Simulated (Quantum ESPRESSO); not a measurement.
# Gap and tunnelling decay at a withheld lattice constant: Li2S, antifluorite type

Method. Quantum ESPRESSO 7.5 (pw.x, pwcond.x with ikind = 0), PBE, GBRV ultrasoft, cubic crystals. κ is the slowest decay along [001] at mid-gap among three points across the current.

| a (Å) | gap on the mesh (eV) | κ (1/Å) |
| --- | --- | --- |
| 5.377 | 3.228 | 0.326 |
| 5.548 | 3.331 | 0.337 |
| 5.720 | 3.400 | 0.323 |
| 5.892 | 3.439 | 0.308 |

To predict: What are gap and κ at a = 6.063 Å?

**Fit.** A line through the rows at 5.720 and 5.892 Å gives a gap of 3.400 + 1.994 × (3.439 − 3.400) = 3.48 eV and κ = 0.293 1/Å. The two-band model κ = 0.5123 √(m* E_g/4) needs m* = 0.468 at 5.720 Å; with that mass and the new gap, κ = 0.327 1/Å.

**Check.** The gap is 3.396 eV and κ = 0.291 1/Å. The line misses the gap by +0.082 eV and κ by +0.7 %; the two-band estimate misses κ by +12.3 %.

**Limits.** The structure type is imposed. Local and semilocal gaps and decay constants are too small; no spin-orbit coupling. For an indirect gap m* is a fitting number alone.

Wall times in the study that this comes from, which may hold more runs than are used here (PBE, Li2S, 6 atoms), all on 4 MPI ranks of Intel Xeon Platinum 8488C (Sapphire Rapids), shared host:

| program | run | k-mesh | cutoff | runs | wall time |
| --- | --- | --- | --- | --- | --- |
| Quantum ESPRESSO's pw.x | SCF | 6×6×6 | 40 Ry | 5 | 7.4 to 11 s each |
| Quantum ESPRESSO's pwcond.x | complex bands | – | – | 5 | 57 to 79 s each |

Each time is that of one step. Some steps read the files of earlier runs, which need not all be listed here.
